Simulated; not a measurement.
**RhSe2 (1T sheet): how robust is the cRPA U?**

What does U in RhSe2 (1T sheet) depend on besides the window?

Main program and level: unnamed code; constrained RPA on LDA, plane waves, PAW.

**1. Starting point**

The cell holds 3 atoms: 1 Rh and 2 Se. Its edges and angles: a = 3.511 Å, b = 3.511 Å, c = 29.947 Å, α = 90.0°, β = 90.0°, γ = 120.0°. Vacuum lies along c.

The structure was relaxed with LDA. The structure was generated from a model, not taken from a measurement. The runs that relaxed it are not among those shown. The program's search for lower electronic states was switched off, so nothing shows that the state found is the lowest. The default PAW set here is soft_2. Its files were made with PBE. The Coulomb interaction is cut off across the vacuum.

**2. Base: Rh t2g + anion p, bands v9 to v1, 6×6×1 mesh, medium accuracy**

Constrained RPA screens the interaction with every transition except those inside the target bands, which a later many-body model would treat itself.

input.yaml reads:

```yaml
crystal:
  lattice:
    - [0.0, 2.48248756, 2.48248756]
    - [2.48248756, -2.48248756, 0.0]
    - [17.28985399, 17.28985399, -17.28985399]
  atoms:
    - { symbol: Rh, position: [0.0, 0.0, 0.3184544851] }
    - { symbol: Se, position: [0.3333333333, 0.6666666667, 0.3641237189] }
    - { symbol: Se, position: [0.6666666667, 0.3333333333, 0.2727852513] }
  periodic: [true, true, false]
kpoints:
  mp_grid: { grid: [12, 12, 1] }
hamiltonian:
  xc: lda
scf:
  occupations: { method: gaussian, width: 0.08 }
  n_extra_bands: 19
  max_iter: 150
  lower_state_search: "off"
output:
  crpa:
    kmesh: [6, 6, 1]
    target_bands: [v9, v1]
    projections:
      - { species: Rh, l: d, shell: 4, orbitals: [dxz, dyz, dxy] }
      - { species: Se, l: p, shell: 4 }
  local_orbitals:
    kmesh: [12, 12, 1]
    orbitals:
      - { species: Rh, l: d, shell: 4, orbitals: [dxz, dyz, dxy] }
      - { species: Se, l: p, shell: 4 }
    window: { bands: [v9, v1] }
    seedname: lo
```

Launch:

```bash
> dft run input.yaml --threads 4 --pin off --max-ram 14745MiB --backend cpu --events-out ev --progress --plain --runs-dir out
```

Numbers of over 12 decimals in the logs are rounded to 6 here.

The log of the run:

```text
scf.n_extra_bands = 19 over 25 filled bands (N_el = 49.0): the run solves 44 bands
Engine: dft, aarch64-unknown-linux-gnu
Pseudopotentials: kind: paw
Pseudopotential: Rh, paw, valence charge 17, recommended cutoff 420 eV (normal), Rh.paw
Pseudopotential: Se, paw, valence charge 16, recommended cutoff 420 eV (normal), Se.paw
Functional definition: SPW92
  exchange = slater_x
  correlation = pw_c
Crystal: 3 atoms, lattice volume = 319.659 Å³
Basis set: ecut = 420 eV, 6215 PW (Γ)
Bands: 44, of which v1, the nominal top of the filled ones, is band 25 counted from 1 (24 counted from 0)
Symmetry: 12 space group operations
Space group: P-3m1 (ITA 164), of the structure as read, at distance tolerance 6.8e-5 Å
k-points: 19 of 144
Non-local potential: Rh, projectors of the file, l = 0: 3, l = 1: 2, l = 2: 2, l = 3: 1
Non-local potential: Se, projectors of the file, l = 0: 2, l = 1: 2, l = 2: 3, l = 3: 1
PAW form: soft (Blöchl's): semilocal exchange-correlation on the pseudo side does not see the compensation charge
PAW frozen core: Rh, regenerated for the run's functional, and the local potential with it (the file was generated under x = pbe(κ = 0.804, μ = 0.219515), c = pbe(β = 0.066725))
PAW frozen core: Se, regenerated for the run's functional, and the local potential with it (the file was generated under x = pbe(κ = 0.804, μ = 0.219515), c = pbe(β = 0.066725))
PAW one-centre angular grid: Rh, 590 points (default); XC on 64 Gauss nodes
PAW one-centre angular grid: Se, 590 points (default); XC on 64 Gauss nodes
Initial density: superposition of atomic densities (neutral atoms: chi_scale 0, normalization atom), corrected by the library's trained network
Initial wavefunctions: pseudopotential atomic-orbital guess
Functional: x = slater, c = lda
SCF iter   1: F=—  HF=-17045.842957 eV  |F-HF|=—  |Δ(HF+E_count)|=         —  Δρ=3.36e-3  dr2=2.41e-2  ethr=1.77e-3  ⟨swp⟩=11.4  Hψ=5702  notcnv=0  defer=152
preconditioner: auto → LDOS  [metal: Δε(μ)=0.075 eV  Ē_g=13.328 eV  σ=0.080 eV  W_gap=0.45  n_scr=18 (ndim 8)  ℏωp=9.5 eV  f_vac=0.786  D(μ)=3.97/eV (n_scr^D=14)  β→1.0]
SCF iter   2: F=—  HF=-17045.832399 eV  |F-HF|=—  |Δ(HF+E_count)|=   1.06e-2  Δρ=1.02e-3  dr2=3.38e-3  ethr=4.92e-5  ⟨swp⟩=3.6  Hψ=1903  notcnv=0  defer=250
SCF iter   3: F=—  HF=-17045.831644 eV  |F-HF|=—  |Δ(HF+E_count)|=   7.55e-4  Δρ=4.67e-4  dr2=1.15e-3  ethr=6.90e-6  ⟨swp⟩=2.9  Hψ=1257  notcnv=0  defer=250
SCF iter   4: F=—  HF=-17045.831437 eV  |F-HF|=—  |Δ(HF+E_count)|=   2.07e-4  Δρ=2.20e-4  dr2=1.23e-4  ethr=2.35e-6  ⟨swp⟩=2.9  Hψ=1206  notcnv=0  defer=250
SCF iter   5: F=—  HF=-17045.831454 eV  |F-HF|=—  |Δ(HF+E_count)|=   1.71e-5  Δρ=9.01e-5  dr2=3.61e-5  ethr=2.50e-7  ⟨swp⟩=2.9  Hψ=1230  notcnv=0  defer=250
[...]
cRPA screening: q 30/36 (q-point 16)
cRPA screening: q 34/36 (q-point 17)
cRPA screening: q 36/36 (q-point 22)
SCF converged after 9 iterations
Free energy (F): -17045.831474 eV
Harris-Foulkes:  -17045.831474 eV  (|F-HF|=9.31e-9)
Internal energy: -17045.818205 eV  (E = F + TS)
E sigma→0 (E₀):  -17045.824840 eV
Entropy (-TS):   -0.013269 eV (-4.423 meV/atom)
Fermi energy:    -5.651179 eV
--- Per-component energies (eV) ---
  E_band       = -1768.791663
  E_kinetic    = 813.907650
  E_local      = -130874.271206  (includes V_loc(G=0)·N_el)
  E_nonlocal   = -814.691530
  E_hartree    = 64716.189548
  E_xc         = -427.712241
  E_vxc        = -475.064120  (∫ρ·V_xc dr)
  E_paw        = -7120.080171  (= ΣΔE_a)
  E_vpaw       = 148.962056  (= ΣTr[D̂ρ^β])
  E_aug_tail   = -0.000462  (compensation charges beyond the density's cutoff)
  E_ewald      = 56655.783001
  E_core_change = 5.057207  (= ΣΔE_core)
  E_smearing   = -0.013269  (= −TS)
  E_closure    = 0.000000  (closes the sum)
  Σ components = -17045.831474   (vs F -17045.831474, Δ=0.00e0)
--- Band table (eV; the first three rows and the last of 19) ---
  k-point 0: bands = [... 21 lower, -6.7946, -6.4434, -5.4033, -5.4033, -2.4400, -2.4400, -0.8713, -0.4376, ... 15 higher]
  k-point 1: bands = [... 21 lower, -6.6518, -6.6182, -5.4821, -5.3592, -2.9843, -2.5660, -0.6746, -0.3217, ... 15 higher]
  k-point 2: bands = [... 21 lower, -7.0261, -6.2976, -5.5763, -5.3455, -3.8683, -2.8007, -0.2457, -0.0019, ... 15 higher]
  k-point 18: bands = [... 21 lower, -8.4143, -7.2241, -6.0816, -6.0816, -3.7732, -3.7732, 1.2659, 2.4204, ... 15 higher]
  the weakly bound empty levels are not read free of the cell's end (no_gap_told)
--- cRPA (band scheme, projected local orbitals): target bands 17..25 (1-based), 9 Wannier function(s), 6×6×1 mesh, 50 bands' worth read of 55 solved, ecut_chi 136.0 eV, v(q+G=0) probe_charge, pair densities all_electron ---
  χ-basis size per q: N_G = 1136..1168
  window electrons = 17.0000, filled by tetrahedron_uncorrected; constrained ε̄⁻¹(q = 0, 0) head = 0.542202; min gauge Gram eig = 0.2637
  Kanamori averages over each shell's own Wannier functions (sites counted from 0, functions from 1):
  Each shell's averages of U are screened by what lies outside the whole window alone: parameters of one model of all the shells.
    Site 0, 4D, 3 of 5 d orbitals (Wannier functions 1, 2, 3; wannier90's mr 2, 3, 5):
      screened: U = 3.5930 eV, U' = 2.6701 eV, J = 0.4502 eV
      screened, to within: U = 9.9e-3 eV, U' = 9.9e-3 eV, J = 8.7e-4 eV
      bare: V = 15.9008 eV, V' = 14.6119 eV, J = 0.6327 eV
    Site 1, 4P, 3 of 3 p orbitals (Wannier functions 4, 5, 6; wannier90's mr 1, 2, 3):
      screened: U = 3.0423 eV, U' = 2.1844 eV, J = 0.2699 eV
      screened, to within: U = 5.9e-3 eV, U' = 5.9e-3 eV, J = 7.8e-4 eV
      bare: V = 10.4606 eV, V' = 8.6628 eV, J = 0.4601 eV
    Site 2, 4P, 3 of 3 p orbitals (Wannier functions 7, 8, 9; wannier90's mr 1, 2, 3):
      screened: U = 3.0423 eV, U' = 2.1844 eV, J = 0.2699 eV
      screened, to within: U = 5.9e-3 eV, U' = 5.9e-3 eV, J = 7.8e-4 eV
      bare: V = 10.4606 eV, V' = 8.6628 eV, J = 0.4601 eV
  Hermiticity witness max|P − P†| over intra, direct and exchange elements: 1.20e-14 eV (screened), 1.78e-15 eV (bare)
  Reality witness max|Im| over intra, direct and exchange elements: 1.44e-12 eV (screened), 4.58e-12 eV (bare)
```

Wall time 11 min (4 threads of Arm Neoverse V1, shared host); peak memory 2.1 GiB.

Numbers from this step:

| Item | Value |
| --- | --- |
| U | 3.593 eV |
| U prime (inter-orbital) | 2.670 eV |
| J | 0.4502 eV |
| bare V | 15.90 eV |
| bare J | 0.6327 eV |
| stated bound on U | 0.009896 eV |
| U over bare V | 0.2260 |
| electrons in the window | 17.00 |
| head of the constrained inverse dielectric matrix | 0.5422 |
| least eigenvalue of the projection's overlap | 0.2637 |
| target functions | 9 |
| bands in the sums | 50 |
| r.m.s. miss of the model bands | 0.002983 eV |
| width of the target bands | 6.375 eV |
| weight of the projected orbitals in the window | 0.9574 |

On the Rh t2g shell, screening brings the on-site interaction from 15.9 eV down to U = 3.59 eV.

**3. Changed: 3×3×1 mesh**

input.yaml, as its differences from that of step 2:

```diff
@@ -21,3 +21,3 @@
   crpa:
-    kmesh: [6, 6, 1]
+    kmesh: [3, 3, 1]
     target_bands: [v9, v1]
@@ -26,8 +26 @@
       - { species: Se, l: p, shell: 4 }
-  local_orbitals:
-    kmesh: [12, 12, 1]
-    orbitals:
-      - { species: Rh, l: d, shell: 4, orbitals: [dxz, dyz, dxy] }
-      - { species: Se, l: p, shell: 4 }
-    window: { bands: [v9, v1] }
-    seedname: lo
```

The log of the run:

```text
[...]
Crystal: 3 atoms, lattice volume = 319.659 Å³
Basis set: ecut = 420 eV, 6215 PW (Γ)
Bands: 44, of which v1, the nominal top of the filled ones, is band 25 counted from 1 (24 counted from 0)
Symmetry: 12 space group operations
[...]
k-points: 19 of 144
[...]
SCF iter   1: F=—  HF=-17045.842957 eV  |F-HF|=—  |Δ(HF+E_count)|=         —  Δρ=3.36e-3  dr2=2.41e-2  ethr=1.77e-3  ⟨swp⟩=11.4  Hψ=5702  notcnv=0  defer=152
[...]
SCF iter   9: F=-17045.831474 eV  HF=-17045.831474 eV  |F-HF|=9.31e-9  |Δ(HF+E_count)|=   2.14e-8  Δρ=1.01e-6  dr2=3.19e-9  ethr=2.04e-10  ⟨swp⟩=20.9  Hψ=6282  notcnv=0
SCF 1 converged in 9 iterations: F = -17045.831474 eV  dr2 = 3.19e-9
[...]
NSCF: frozen V_eff on 3 k-points
[...]
cRPA screening: q 1/9
cRPA screening: q 2/9
cRPA screening: q 6/9 (q-point 5)
cRPA screening: q 8/9 (q-point 6)
SCF converged after 9 iterations
[...]
k-point 18: bands = [... 21 lower, -8.4143, -7.2241, -6.0816, -6.0816, -3.7732, -3.7732, 1.2659, 2.4204, ... 15 higher]
  the weakly bound empty levels are not read free of the cell's end (no_gap_told)
[...]
χ-basis size per q: N_G = 1140..1167
[...]
Site 0, 4D, 3 of 5 d orbitals (Wannier functions 1, 2, 3; wannier90's mr 2, 3, 5):
      screened: U = 3.8369 eV, U' = 2.9100 eV, J = 0.4520 eV
      screened, to within: U = 1.3e-2 eV, U' = 1.3e-2 eV, J = 1.1e-3 eV
      bare: V = 15.9774 eV, V' = 14.6863 eV, J = 0.6338 eV
    Site 1, 4P, 3 of 3 p orbitals (Wannier functions 4, 5, 6; wannier90's mr 1, 2, 3):
      screened: U = 3.2452 eV, U' = 2.3943 eV, J = 0.2669 eV
      screened, to within: U = 7.7e-3 eV, U' = 7.7e-3 eV, J = 9.2e-4 eV
      bare: V = 10.5458 eV, V' = 8.7765 eV, J = 0.4514 eV
    Site 2, 4P, 3 of 3 p orbitals (Wannier functions 7, 8, 9; wannier90's mr 1, 2, 3):
      screened: U = 3.2452 eV, U' = 2.3943 eV, J = 0.2669 eV
      screened, to within: U = 7.7e-3 eV, U' = 7.7e-3 eV, J = 9.2e-4 eV
      bare: V = 10.5458 eV, V' = 8.7765 eV, J = 0.4514 eV
[...]
[key lines of the parts left out:]
Free energy (F): -17045.831474 eV
Fermi energy:    -5.651179 eV
```

Wall time 85 s (4 threads); peak memory 1.9 GiB.

Numbers from this step:

```
U                                                 : 3.837 eV
U prime (inter-orbital)                           : 2.910 eV
J                                                 : 0.4520 eV
bare V                                            : 15.98 eV
bare J                                            : 0.6338 eV
stated bound on U                                 : 0.01238 eV
U over bare V                                     : 0.2401
electrons in the window                           : 17.00
head of the constrained inverse dielectric matrix : 0.5662
least eigenvalue of the projection's overlap      : 0.2637
target functions                                  : 9
bands in the sums                                 : 50
width of the target bands                         : 6.375 eV
weight of the projected orbitals in the window    : 0.9574
```

On the Rh t2g shell, screening brings the on-site interaction from 16.0 eV down to U = 3.84 eV.

**4. Changed: sums over states**

input.yaml, as its differences from that of step 3:

```diff
@@ -21,3 +21,3 @@
   crpa:
-    kmesh: [3, 3, 1]
+    kmesh: [6, 6, 1]
     target_bands: [v9, v1]
@@ -26 +26,4 @@
       - { species: Se, l: p, shell: 4 }
+    accuracy: sum_over_states
+    n_empty_bands: 25
+    ecut_chi: 250
```

The log of the run:

```text
[...]
Crystal: 3 atoms, lattice volume = 319.659 Å³
Basis set: ecut = 420 eV, 6215 PW (Γ)
Bands: 44, of which v1, the nominal top of the filled ones, is band 25 counted from 1 (24 counted from 0)
Symmetry: 12 space group operations
[...]
k-points: 19 of 144
[...]
screened: U = 3.8393 eV, U' = 2.7651 eV, J = 0.5163 eV
      bare: V = 15.9008 eV, V' = 14.6119 eV, J = 0.6327 eV
    Site 1, 4P, 3 of 3 p orbitals (Wannier functions 4, 5, 6; wannier90's mr 1, 2, 3):
      screened: U = 3.3275 eV, U' = 2.2531 eV, J = 0.3335 eV
      bare: V = 10.4606 eV, V' = 8.6628 eV, J = 0.4601 eV
    Site 2, 4P, 3 of 3 p orbitals (Wannier functions 7, 8, 9; wannier90's mr 1, 2, 3):
      screened: U = 3.3275 eV, U' = 2.2531 eV, J = 0.3335 eV
      bare: V = 10.4606 eV, V' = 8.6628 eV, J = 0.4601 eV
[...]
[key lines of the parts left out:]
SCF converged after 9 iterations
Free energy (F): -17045.831474 eV
Fermi energy:    -5.651179 eV
```

The job ended after 95 s (4 threads; peak memory 1.2 GiB).

This variant gives U = 3.84 eV against 3.59 eV. It is a finite sum over empty states with no bound on its error and stays out of the table below.

**5. Changed: accuracy low**

input.yaml, as its differences from that of step 4:

```diff
@@ -26,4 +26,2 @@
       - { species: Se, l: p, shell: 4 }
-    accuracy: sum_over_states
-    n_empty_bands: 25
-    ecut_chi: 250
+    accuracy: low
```

The log of the run:

```text
[...]
Crystal: 3 atoms, lattice volume = 319.659 Å³
Basis set: ecut = 420 eV, 6215 PW (Γ)
Bands: 44, of which v1, the nominal top of the filled ones, is band 25 counted from 1 (24 counted from 0)
Symmetry: 12 space group operations
[...]
k-points: 19 of 144
[...]
screened: U = 3.0415 eV, U' = 2.1842 eV, J = 0.2698 eV
      screened, to within: U = 5.0e-2 eV, U' = 5.0e-2 eV, J = 4.9e-3 eV
      bare: V = 10.4606 eV, V' = 8.6628 eV, J = 0.4601 eV
    Site 2, 4P, 3 of 3 p orbitals (Wannier functions 7, 8, 9; wannier90's mr 1, 2, 3):
      screened: U = 3.0415 eV, U' = 2.1842 eV, J = 0.2698 eV
      screened, to within: U = 5.0e-2 eV, U' = 5.0e-2 eV, J = 4.9e-3 eV
      bare: V = 10.4606 eV, V' = 8.6628 eV, J = 0.4601 eV
[...]
[key lines of the parts left out:]
SCF converged after 9 iterations
Free energy (F): -17045.831474 eV
Fermi energy:    -5.651179 eV
```

Run time: 8.8 min. Hardware: 4 threads; peak memory 2 GiB.

This step gave:

| Quantity | Value |
| --- | --- |
| U | 3.591 eV |
| U prime (inter-orbital) | 2.669 eV |
| J | 0.4498 eV |
| bare V | 15.90 eV |
| bare J | 0.6327 eV |
| stated bound on U | 0.05819 eV |
| U over bare V | 0.2259 |
| electrons in the window | 17.00 |
| head of the constrained inverse dielectric matrix | 0.5422 |
| least eigenvalue of the projection's overlap | 0.2637 |
| target functions | 9 |
| bands in the sums | 50 |
| width of the target bands | 6.375 eV |
| weight of the projected orbitals in the window | 0.9574 |

On the Rh t2g shell, screening brings the on-site interaction from 15.9 eV down to U = 3.59 eV.

(Continued in part 2 of 2.)

[Paths, hosts, dates, memory and timing lines, banners, echoed tables and standing remarks are left out of the program output.]

[Logs are printed without paths, hosts, clocks, repeated set-up lines and the standing remarks that a program may print on its own settings, such as how far it seeks lower states.]

[Runs of the session that timed out or met a known fault of the program may be left out.]

[Hosts, paths, dates, database ids (printed as entryN), source tags and the programs' standing remarks are cut or masked in the printed files.]
